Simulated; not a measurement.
# Y on Pt(100): change of the work function

How does Y on the hollow site change the work function of Pt(100) as the layer fills?

Method: plane-wave DFT, PBE, built-in PAW.

### 1. The starting structure

The cell holds 4 atoms: 4 Pt. Its edges and angles: a = 2.772 Å, b = 2.772 Å, c = 23.880 Å, α = 90.0°, β = 90.0°, γ = 90.0°. Vacuum lies along c.

### 2. The clean slab

The bare slab comes first, as the zero from which every change is counted. The two lowest layers are held at bulk places and the upper ones relax. The dipole correction removes the false field that a one-sided slab makes across the periodic vacuum, so each face gets a flat vacuum level of its own.

input.yaml reads:

```yaml
crystal:
  lattice:
    - [2.7718585823, 0.0, 0.0]
    - [0.0, 2.7718585823, 0.0]
    - [0.0, 0.0, 23.88]
  atoms:
    - { symbol: Pt, position: [0.5, 0.5, 0.3768844221] }
    - { symbol: Pt, position: [0.0, 0.0, 0.458961474] }
    - { symbol: Pt, position: [0.5, 0.5, 0.541038526] }
    - { symbol: Pt, position: [0.0, 0.0, 0.6231155779] }
kpoints:
  mp_grid: { grid: [12, 12, 1] }
hamiltonian:
  xc: pbe
scf:
  occupations: { method: fermi_dirac, width: 0.1 }
  convergence: { dr2_threshold: 1.0e-08 }
efield:
  axis: 3
  dipole_correction: true
  ramp_position: 0.97
  ramp_width: 0.06
relax:
  f_tol: 0.02
  max_steps: 60
  constraints: [{ sites: [0, 1] }]
output:
  write_potential: true
  write_density: true
  volumetric_format: npy
```

The run is started by

```bash
dft run input.yaml --threads 4 --pin off --max-ram 16384MiB --backend cpu --events-out ev --progress --plain --runs-dir out
```

Numbers of over 12 decimals in the logs are rounded to 6 here.

The program printed:

```text
Engine: dft, aarch64-unknown-linux-gnu
Pseudopotentials: kind: paw
Pseudopotential: Pt, paw, valence charge 18, recommended cutoff 420 eV (normal), Pt.paw
Functional definition: PBE
  parameter kappa = 0.804
  parameter beta = 0.066725
  exchange = pbe_x(kappa = kappa, mu = beta*pi^2/3)
  correlation = pbe_c(beta = beta)
Crystal: 4 atoms, lattice volume = 183.475 Å³
Basis set: ecut = 420 eV, 3659 PW (Γ), exchange–correlation on 40×40×320 points (8 copies of the dense FFT grid, shifted against one another)
Bands: 44, of which v1, the nominal top of the filled ones, is band 36 counted from 1 (35 counted from 0)
Symmetry: 8 space group operations
k-points: 28 of 144
Non-local potential: Pt, projectors of the file, l = 0: 3, l = 1: 2, l = 2: 2, l = 3: 1
PAW form: soft (Blöchl's): semilocal exchange-correlation on the pseudo side does not see the compensation charge
PAW one-centre angular grid: Pt, 590 points (default); XC on 64 Gauss nodes
Initial density: superposition of atomic densities (neutral atoms: chi_scale 0, normalization atom), corrected by the library's trained network
Initial wavefunctions: pseudopotential atomic-orbital guess
Functional: x = pbe(κ = 0.804, μ = 0.219515), c = pbe(β = 0.066725)
SCF iter   1: F=—  HF=-50090.468609 eV  |F-HF|=—  |Δ(HF+E_count)|=         —  Δρ=8.04e-3  dr2=7.30e-1  ethr=1.77e-3  p=0.000 e·Å  D=1.04e-13 V/Å  ΔV_dip=-0.00 eV  dr2_dipole=4.98e-7  V_vac-E_F(+/−)=5.19/5.19 eV  ⟨swp⟩=8.3  Hψ=5558  notcnv=0  defer=9
efield: sawtooth ramp at fractional position 0.9700 (set: `efield.ramp_position`, or a place that a band, a saddle search or an elastic batch's reference lends), width 0.0600; the density the first Hamiltonian is built on has a dipole p = 0.000 e·Å; the dipole correction subtracts the counter field D = 1.04e-13 V/Å, which shifts the + side's vacuum level by -0.00 eV against the − side's; the planar-averaged density in the ramp window peaks in size at 3.8e-6 e/Å³
preconditioner: auto → LDOS  [metal: Δε(μ)=0.022 eV  Ē_g=7.459 eV  σ=0.100 eV  W_gap=0.05  n_scr=36 (ndim 8)  ℏωp=17.3 eV  f_vac=0.607  D(μ)=6.87/eV (n_scr^D=54)  β→1.0]
SCF iter   2: F=—  HF=-50090.449355 eV  |F-HF|=—  |Δ(HF+E_count)|=   1.93e-2  Δρ=5.49e-3  dr2=9.54e-2  ethr=1.01e-3  p=0.000 e·Å  D=3.52e-5 V/Å  ΔV_dip=-0.00 eV  dr2_dipole=5.42e-7  V_vac-E_F(+/−)=5.66/5.67 eV  ⟨swp⟩=2.4  Hψ=1628  notcnv=0  defer=30
SCF iter   3: F=—  HF=-50090.441055 eV  |F-HF|=—  |Δ(HF+E_count)|=   8.30e-3  Δρ=1.95e-3  dr2=6.90e-2  ethr=1.33e-4  p=0.000 e·Å  D=4.87e-6 V/Å  ΔV_dip=-0.00 eV  dr2_dipole=4.18e-8  V_vac-E_F(+/−)=5.55/5.55 eV  ⟨swp⟩=2.0  Hψ=1911  notcnv=0  defer=30
SCF iter   4: F=—  HF=-50090.437309 eV  |F-HF|=—  |Δ(HF+E_count)|=   3.75e-3  Δρ=6.62e-4  dr2=1.10e-3  ethr=9.59e-5  p=0.000 e·Å  D=7.89e-7 V/Å  ΔV_dip=-0.00 eV  dr2_dipole=9.83e-10  V_vac-E_F(+/−)=5.66/5.66 eV  ⟨swp⟩=1.8  Hψ=1304  notcnv=0  defer=30
SCF iter   5: F=—  HF=-50090.437574 eV  |F-HF|=—  |Δ(HF+E_count)|=   2.65e-4  Δρ=2.48e-4  dr2=1.11e-4  ethr=1.52e-6  p=0.000 e·Å  D=8.19e-7 V/Å  ΔV_dip=-0.00 eV  dr2_dipole=2.05e-10  V_vac-E_F(+/−)=5.65/5.65 eV  ⟨swp⟩=2.8  Hψ=2122  notcnv=0  defer=30
SCF iter   6: F=—  HF=-50090.437595 eV  |F-HF|=—  |Δ(HF+E_count)|=   2.06e-5  Δρ=5.85e-5  dr2=1.53e-5  ethr=1.55e-7  p=-0.000 e·Å  D=-4.67e-8 V/Å  ΔV_dip=0.00 eV  dr2_dipole=3.46e-11  V_vac-E_F(+/−)=5.64/5.64 eV  ⟨swp⟩=2.1  Hψ=1826  notcnv=0  defer=30
SCF iter   7: F=—  HF=-50090.437619 eV  |F-HF|=—  |Δ(HF+E_count)|=   2.43e-5  Δρ=2.04e-5  dr2=1.14e-6  ethr=2.12e-8  p=-0.000 e·Å  D=-2.67e-7 V/Å  ΔV_dip=0.00 eV  dr2_dipole=3.82e-11  V_vac-E_F(+/−)=5.64/5.64 eV  ⟨swp⟩=2.3  Hψ=1864  notcnv=0  defer=30
SCF iter   8: F=—  HF=-50090.437617 eV  |F-HF|=—  |Δ(HF+E_count)|=   1.89e-6  Δρ=8.32e-6  dr2=3.11e-7  ethr=1.58e-9  p=0.000 e·Å  D=8.03e-9 V/Å  ΔV_dip=-0.00 eV  dr2_dipole=2.56e-13  V_vac-E_F(+/−)=5.64/5.64 eV  ⟨swp⟩=3.0  Hψ=2287  notcnv=0  defer=28
SCF iter   9: F=—  HF=-50090.437617 eV  |F-HF|=—  |Δ(HF+E_count)|=   1.58e-8  Δρ=1.89e-6  dr2=2.08e-8  ethr=4.31e-10  p=-0.000 e·Å  D=-4.39e-8 V/Å  ΔV_dip=0.00 eV  dr2_dipole=1.32e-12  V_vac-E_F(+/−)=5.64/5.64 eV  ⟨swp⟩=2.0  Hψ=1753  notcnv=0  defer=28
SCF iter  10: F=-50090.437617 eV  HF=-50090.437617 eV  |F-HF|=2.75e-9  |Δ(HF+E_count)|=   8.80e-9  Δρ=3.52e-7  dr2=3.02e-10  ethr=1.39e-11  p=-0.000 e·Å  D=-1.79e-8 V/Å  ΔV_dip=0.00 eV  dr2_dipole=1.19e-13  V_vac-E_F(+/−)=5.64/5.64 eV  ⟨swp⟩=10.2  Hψ=8697  notcnv=0
SCF 1 converged in 10 iterations: F = -50090.437617 eV  dr2 = 3.02e-10
  greatest PAW one-centre occupation: 1.000 electrons in one spin orbital (limit 2), on the Pt atom at site 2 (counted from 0), in its partial waves of l = 0
relax step   1: F+E_penalty+E_count = -50090.43761743 eV  Δ(F+E_penalty+E_count) = +0.000e0 eV  max|allowed force component| = 2.113e-1 eV/Å  Δτ_max = 0.0000 Å  (10 SCF iters, accepted)
Initial density: handed on by an earlier stage of this run
Initial wavefunctions: those handed on with the density
iter 1 solved again at ethr=1.68e-4 eV; its pass at ethr=3.10e-3 eV (dr2=1.21e-1 eV) is discarded
SCF iter   1: F=—  HF=-50090.448861 eV  |F-HF|=—  |Δ(HF+E_count)|=         —  Δρ=7.20e-3  dr2=1.44e-1  ethr=1.68e-4  p=0.000 e·Å  D=1.16e-7 V/Å  ΔV_dip=-0.00 eV  dr2_dipole=2.86e-2  V_vac-E_F(+/−)=5.68/5.68 eV  ⟨swp⟩=2.0  Hψ=4900  notcnv=0  defer=32
efield: sawtooth ramp at fractional position 0.9700 (set: `efield.ramp_position`, or a place that a band, a saddle search or an elastic batch's reference lends), width 0.0600; the density the first Hamiltonian is built on has a dipole p = 0.000 e·Å; the dipole correction subtracts the counter field D = 1.16e-7 V/Å, which shifts the + side's vacuum level by -0.00 eV against the − side's; the planar-averaged density in the ramp window peaks in size at 7.2e-7 e/Å³
eigensolver tolerance schedule calibrated: the retry pair's looser diagonalisation under-reported the residual by θ = 0.16 (0.12/decade); ethr = c·dr2/N_el runs at the constant in force after the calibration composes with the one it found (an armed cap, an earlier calibration), c = 6.5e-2
preconditioner: auto → LDOS  [metal: Δε(μ)=0.007 eV  Ē_g=7.403 eV  σ=0.100 eV  W_gap=0.02  n_scr=36 (ndim 8)  ℏωp=17.3 eV  f_vac=0.602  D(μ)=7.40/eV (n_scr^D=64)  β→1.0]
SCF iter   2: F=—  HF=-50090.446790 eV  |F-HF|=—  |Δ(HF+E_count)|=   2.07e-3  Δρ=3.16e-3  dr2=5.27e-2  ethr=1.30e-4  p=0.004 e·Å  D=4.28e-3 V/Å  ΔV_dip=-0.10 eV  dr2_dipole=1.12e-2  V_vac-E_F(+/−)=5.57/5.67 eV  ⟨swp⟩=2.0  Hψ=2079  notcnv=0  defer=32
[...]
SCF iter   4: F=—  HF=-50090.445358 eV  |F-HF|=—  |Δ(HF+E_count)|=   1.13e-3  Δρ=1.63e-4  dr2=6.22e-5  ethr=9.24e-6  p=-0.000 e·Å  D=-5.09e-5 V/Å  ΔV_dip=0.00 eV  dr2_dipole=3.74e-6  V_vac-E_F(+/−)=5.65/5.65 eV  ⟨swp⟩=2.0  Hψ=1819  notcnv=0  defer=33
SCF iter   5: F=—  HF=-50090.445347 eV  |F-HF|=—  |Δ(HF+E_count)|=   1.14e-5  Δρ=5.80e-5  dr2=2.88e-5  ethr=8.64e-8  p=-0.000 e·Å  D=-5.54e-5 V/Å  ΔV_dip=0.00 eV  dr2_dipole=1.59e-7  V_vac-E_F(+/−)=5.65/5.65 eV  ⟨swp⟩=3.0  Hψ=2355  notcnv=0  defer=33
SCF iter   6: F=—  HF=-50090.445350 eV  |F-HF|=—  |Δ(HF+E_count)|=   3.11e-6  Δρ=2.93e-5  dr2=1.00e-5  ethr=4.00e-8  p=-0.000 e·Å  D=-9.50e-5 V/Å  ΔV_dip=0.00 eV  dr2_dipole=4.97e-10  V_vac-E_F(+/−)=5.65/5.65 eV  ⟨swp⟩=1.0  Hψ=1199  notcnv=0  defer=33
SCF iter   7: F=—  HF=-50090.445343 eV  |F-HF|=—  |Δ(HF+E_count)|=   6.53e-6  Δρ=1.44e-5  dr2=1.38e-6  ethr=1.39e-8  p=-0.000 e·Å  D=-1.18e-4 V/Å  ΔV_dip=0.00 eV  dr2_dipole=5.10e-9  V_vac-E_F(+/−)=5.65/5.65 eV  ⟨swp⟩=1.1  Hψ=1219  notcnv=0  defer=33
SCF iter   8: F=—  HF=-50090.445344 eV  |F-HF|=—  |Δ(HF+E_count)|=   6.77e-7  Δρ=5.00e-6  dr2=9.92e-8  ethr=1.91e-9  p=-0.000 e·Å  D=-1.35e-4 V/Å  ΔV_dip=0.00 eV  dr2_dipole=3.42e-10  V_vac-E_F(+/−)=5.65/5.65 eV  ⟨swp⟩=2.0  Hψ=1449  notcnv=0  defer=33
SCF iter   9: F=—  HF=-50090.445344 eV  |F-HF|=—  |Δ(HF+E_count)|=   1.17e-7  Δρ=1.59e-6  dr2=1.06e-8  ethr=1.38e-10  p=-0.000 e·Å  D=-1.32e-4 V/Å  ΔV_dip=0.00 eV  dr2_dipole=1.56e-10  V_vac-E_F(+/−)=5.65/5.65 eV  ⟨swp⟩=2.1  Hψ=1693  notcnv=0  defer=33
SCF iter  10: F=-50090.445344 eV  HF=-50090.445344 eV  |F-HF|=4.93e-9  |Δ(HF+E_count)|=   2.56e-8  Δρ=6.75e-7  dr2=2.59e-9  ethr=1.39e-11  p=-0.000 e·Å  D=-1.31e-4 V/Å  ΔV_dip=0.00 eV  dr2_dipole=4.34e-11  V_vac-E_F(+/−)=5.65/5.65 eV  ⟨swp⟩=9.1  Hψ=7976  notcnv=0
SCF 3 converged in 10 iterations: F = -50090.445344 eV  dr2 = 2.59e-9
relax step   3: F+E_penalty+E_count = -50090.44534417 eV  Δ(F+E_penalty+E_count) = -7.708e-3 eV  max|allowed force component| = 2.648e-2 eV/Å  Δτ_max = 0.0673 Å  (10 SCF iters, accepted)
SCF iter   1: F=—  HF=-50090.445437 eV  |F-HF|=—  |Δ(HF+E_count)|=         —  Δρ=3.18e-4  dr2=1.94e-4  ethr=7.05e-6  p=-0.000 e·Å  D=-1.31e-4 V/Å  ΔV_dip=0.00 eV  dr2_dipole=2.64e-5  V_vac-E_F(+/−)=5.66/5.65 eV  ⟨swp⟩=2.1  Hψ=2394  notcnv=0  defer=32
efield: sawtooth ramp at fractional position 0.9700 (set: `efield.ramp_position`, or a place that a band, a saddle search or an elastic batch's reference lends), width 0.0600; the density the first Hamiltonian is built on has a dipole p = -0.000 e·Å; the dipole correction subtracts the counter field D = -1.31e-4 V/Å, which shifts the + side's vacuum level by +0.00 eV against the − side's; the planar-averaged density in the ramp window peaks in size at 4.8e-7 e/Å³
preconditioner: auto → LDOS  [metal: Δε(μ)=0.022 eV  Ē_g=7.459 eV  σ=0.100 eV  W_gap=0.06  n_scr=36 (ndim 8)  ℏωp=17.3 eV  f_vac=0.605  D(μ)=7.26/eV (n_scr^D=64)  β→1.0]
SCF iter   2: F=—  HF=-50090.445425 eV  |F-HF|=—  |Δ(HF+E_count)|=   1.19e-5  Δρ=1.34e-4  dr2=8.54e-5  ethr=2.70e-7  p=0.000 e·Å  D=5.04e-5 V/Å  ΔV_dip=-0.00 eV  dr2_dipole=1.99e-5  V_vac-E_F(+/−)=5.65/5.65 eV  ⟨swp⟩=2.9  Hψ=2553  notcnv=0  defer=32
SCF iter   3: F=—  HF=-50090.445416 eV  |F-HF|=—  |Δ(HF+E_count)|=   9.02e-6  Δρ=4.28e-5  dr2=1.09e-5  ethr=1.19e-7  p=-0.000 e·Å  D=-1.63e-4 V/Å  ΔV_dip=0.00 eV  dr2_dipole=2.88e-7  V_vac-E_F(+/−)=5.66/5.65 eV  ⟨swp⟩=2.0  Hψ=1825  notcnv=0  defer=32
SCF iter   4: F=—  HF=-50090.445411 eV  |F-HF|=—  |Δ(HF+E_count)|=   5.54e-6  Δρ=1.49e-5  dr2=5.94e-7  ethr=1.51e-8  p=-0.000 e·Å  D=-1.36e-4 V/Å  ΔV_dip=0.00 eV  dr2_dipole=3.80e-9  V_vac-E_F(+/−)=5.66/5.65 eV  ⟨swp⟩=2.0  Hψ=1747  notcnv=0  defer=32
SCF iter   5: F=—  HF=-50090.445412 eV  |F-HF|=—  |Δ(HF+E_count)|=   1.84e-6  Δρ=5.87e-6  dr2=3.03e-7  ethr=8.25e-10  p=-0.000 e·Å  D=-1.31e-4 V/Å  ΔV_dip=0.00 eV  dr2_dipole=1.47e-9  V_vac-E_F(+/−)=5.66/5.65 eV  ⟨swp⟩=2.9  Hψ=2117  notcnv=0  defer=32
SCF iter   6: F=—  HF=-50090.445412 eV  |F-HF|=—  |Δ(HF+E_count)|=   4.17e-8  Δρ=3.53e-6  dr2=1.11e-7  ethr=4.20e-10  p=-0.000 e·Å  D=-1.33e-4 V/Å  ΔV_dip=0.00 eV  dr2_dipole=7.73e-10  V_vac-E_F(+/−)=5.66/5.65 eV  ⟨swp⟩=1.1  Hψ=1201  notcnv=0  defer=32
SCF iter   7: F=-50090.445413 eV  HF=-50090.445413 eV  |F-HF|=8.53e-9  |Δ(HF+E_count)|=   3.68e-8  Δρ=1.34e-6  dr2=8.34e-9  ethr=1.39e-11  p=-0.000 e·Å  D=-1.32e-4 V/Å  ΔV_dip=0.00 eV  dr2_dipole=3.90e-12  V_vac-E_F(+/−)=5.66/5.65 eV  ⟨swp⟩=9.0  Hψ=8757  notcnv=0
SCF 4 converged in 7 iterations: F = -50090.445413 eV  dr2 = 8.34e-9
relax step   4: F+E_penalty+E_count = -50090.44541254 eV  Δ(F+E_penalty+E_count) = -6.837e-5 eV  max|allowed force component| = 8.249e-4 eV/Å  Δτ_max = 0.0046 Å  (7 SCF iters, accepted)
NSCF: frozen V_eff on 28 k-points
the band table was solved once a step of the walk had ended and its energy, with any forces and stress, was formed, with the checks that follow a solve (6532 applications of the Hamiltonian). They found nothing against the state; the energy, forces and stress were not computed again (output.eigenvalues in the input reference)
WARN: The output density's exchange-correlation potential varies sharply where the density is thin. Do not read a vacuum level from v_tot or v_xc, or from such a field of the output density. On a cell that repeats whose density bears no net charge and no dipole along the vacuum's axis use v_es (v_loc + v_h of the components); under efield.dipole_correction with no amplitude use v_es + v_field, which holds any externa [...]
SCF converged after 7 iterations
Free energy (F): -50090.445413 eV
Harris-Foulkes:  -50090.445413 eV  (|F-HF|=8.53e-9)
Internal energy: -50090.216692 eV  (E = F + TS)
E sigma→0 (E₀):  -50090.331052 eV
Entropy (-TS):   -0.228721 eV (-57.180 meV/atom)
Fermi energy:    3.855133 eV
Dipole field:    D = -0.000129 V/Å  (p = -0.000131 e·Å, saw-weighted, corrected)
Work function:   Φ+ = 5.6553 eV   Φ− = 5.6522 eV
Levels:          The Fermi level and band energies are counted from a zero that moves with the ramp; work functions are not
--- Per-component energies (eV) ---
  E_band       = -1889.403345
  E_kinetic    = 2546.711662
  E_local      = -116444.306202  (includes V_loc(G=0)·N_el)
  E_nonlocal   = 801.046174
  E_hartree    = 56784.297527
  E_xc         = -1043.845394
  E_vxc        = -1206.741734  (∫ρ·V_xc dr)
  E_paw        = -37816.425362  (= ΣΔE_a)
  E_vpaw       = -1154.697666  (= ΣTr[D̂ρ^β])
  E_aug_tail   = 0.000804  (compensation charges beyond the density's cutoff)
  E_efield     = 0.000000  (sawtooth field / dipole correction)
  E_vefield    = 0.000241  (∫n·V_field dr)
  E_ewald      = 45082.304099
  E_smearing   = -0.228721  (= −TS)
  E_closure    = -0.000000  (closes the sum)
  Σ components = -50090.445413   (vs F -50090.445413, Δ=0.00e0)
--- Forces (eV/Å), atoms counted from 1 ---
  atom   1  Pt    -0.00000000     0.00000000    -0.09145915
  atom   2  Pt     0.00000000     0.00000000     0.09063185
  atom   3  Pt     0.00000000     0.00000000     0.00002566
  atom   4  Pt     0.00000000     0.00000000     0.00082491
  max |Σ_I F_I| component: 2.33e-5 eV/Å
--- Band table (eV; the first three rows and the last of 28) ---
  k-point 0: bands = [... 32 lower, 3.1245, 3.2159, 3.2159, 3.8341, 4.0018, 4.1157, 4.1157, 4.1269, ... 4 higher]
  k-point 1: bands = [... 32 lower, 2.7441, 2.7810, 3.4747, 3.5937, 3.6566, 3.8896, 4.1778, 4.7078, ... 4 higher]
  k-point 2: bands = [... 32 lower, 2.4631, 2.4811, 3.4027, 3.4128, 3.4257, 3.8354, 4.1687, 5.6199, ... 4 higher]
  k-point 27: bands = [... 32 lower, 4.3781, 4.3925, 4.9579, 4.9788, 7.2040, 7.2040, 9.9928, 9.9928, ... 4 higher]
--- Relaxed structure (4 steps of the walk, 4 accepted, 0 SCFs on fresh bases) ---
  F+E_penalty+E_count = -50090.44541254 eV   max|allowed force component| = 8.249e-4 eV/Å
  atoms:
    - { symbol: Pt, position: [0.5, 0.5, 0.3768844221] }
    - { symbol: Pt, position: [0.0, 0.0, 0.458961474] }
    - { symbol: Pt, position: [0.5, 0.5, 0.542925] }
    - { symbol: Pt, position: [0, 0.0, 0.625565] }
```

Run time: 24 s. Hardware: 4 threads of Arm Neoverse V1, shared host; peak memory 0.54 GiB.

The steps of the relaxation:

| step | energy less that of the first step (eV) | largest force component (eV/Å) |
| --- | --- | --- |
| 1 | 0.0000 | 0.2113 |
| 2 | 0.0000 | 0.1645 |
| 3 | -0.0077 | 0.0265 |
| 4 | -0.0078 | 0.0008 |

Forces are held to the 8 operations that the run works with; a distortion that breaks them can't arise in this run.

The atoms that moved most (Å):

| atom | dx | dy | dz | length |
| --- | --- | --- | --- | --- |
| Pt4 | 0.000 | 0.000 | 0.058 | 0.058 |
| Pt3 | 0.000 | 0.000 | 0.045 | 0.045 |

The relaxed structure:

```cif
data_structure
_symmetry_space_group_name_H-M 'P 1'
_symmetry_Int_Tables_number 1
_cell_length_a 2.7719
_cell_length_b 2.7719
_cell_length_c 23.8800
_cell_angle_alpha 90.000
_cell_angle_beta 90.000
_cell_angle_gamma 90.000
_cell_volume 183.47
loop_
_atom_site_label
_atom_site_type_symbol
_atom_site_fract_x
_atom_site_fract_y
_atom_site_fract_z
_atom_site_occupancy
Pt1 Pt 0.50000 0.50000 0.37688 1
Pt2 Pt 0.00000 0.00000 0.45896 1
Pt3 Pt 0.50000 0.50000 0.54293 1
Pt4 Pt 0.00000 0.00000 0.62557 1
```

Numbers from this step:

- energy at zero smearing: -50090.3311 eV
- work function, upper face: 5.655 eV
- dipole along the normal: -1.31e-4 e·Å

Running mean over 1.96 Å of the planar mean; the ramp of the sawtooth is left out. Table of electron's electrostatic potential energy less the Fermi level by z:

| z (Å) | electron's electrostatic potential energy less the Fermi level (eV) |
| --- | --- |
| 3.0 | 5.65 |
| 3.5 | 5.65 |
| 4.0 | 5.65 |
| 4.5 | 5.65 |
| 5.0 | 5.65 |
| 5.5 | 5.64 |
| 6.0 | 5.61 |
| 6.5 | 5.48 |
| 7.0 | 4.96 |
| 7.5 | 2.59 |
| 8.0 | -3.03 |
| 8.5 | -8.79 |
| 9.0 | -11.3 |
| 9.5 | -11.8 |
| 10.0 | -12.0 |
| 10.5 | -12.1 |
| 11.0 | -12.1 |
| 11.5 | -11.9 |
| 12.0 | -11.7 |
| 12.5 | -11.9 |
| 13.0 | -12.1 |
| 13.5 | -12.0 |
| 14.0 | -11.8 |
| 14.5 | -11.7 |
| 15.0 | -11.1 |
| 15.5 | -8.20 |
| 16.0 | -2.23 |
| 16.5 | 3.06 |
| 17.0 | 5.07 |
| 17.5 | 5.51 |
| 18.0 | 5.62 |
| 18.5 | 5.65 |
| 19.0 | 5.65 |
| 19.5 | 5.65 |
| 20.0 | 5.66 |
| 20.5 | 5.66 |

The relaxation took 4 steps and lowered the energy by 0.0078 eV; the largest force on the free atoms ends at 8.2e-4 eV/Å.

The work function of the upper face is 5.66 eV.

(Continued in part 2 of 4.)

[Logs are printed without paths, hosts, clocks, repeated set-up lines and the standing remarks that a program may print on its own settings, such as how far it seeks lower states.]

[Hosts, paths, dates, database ids (printed as entryN), source tags and the programs' standing remarks are cut or masked in the printed files.]

[Maps of the electrostatic potential energy from the program leave out the sawtooth potential of an applied field or a dipole correction, so their vacuum need not be flat; planar profiles and work functions include it.]
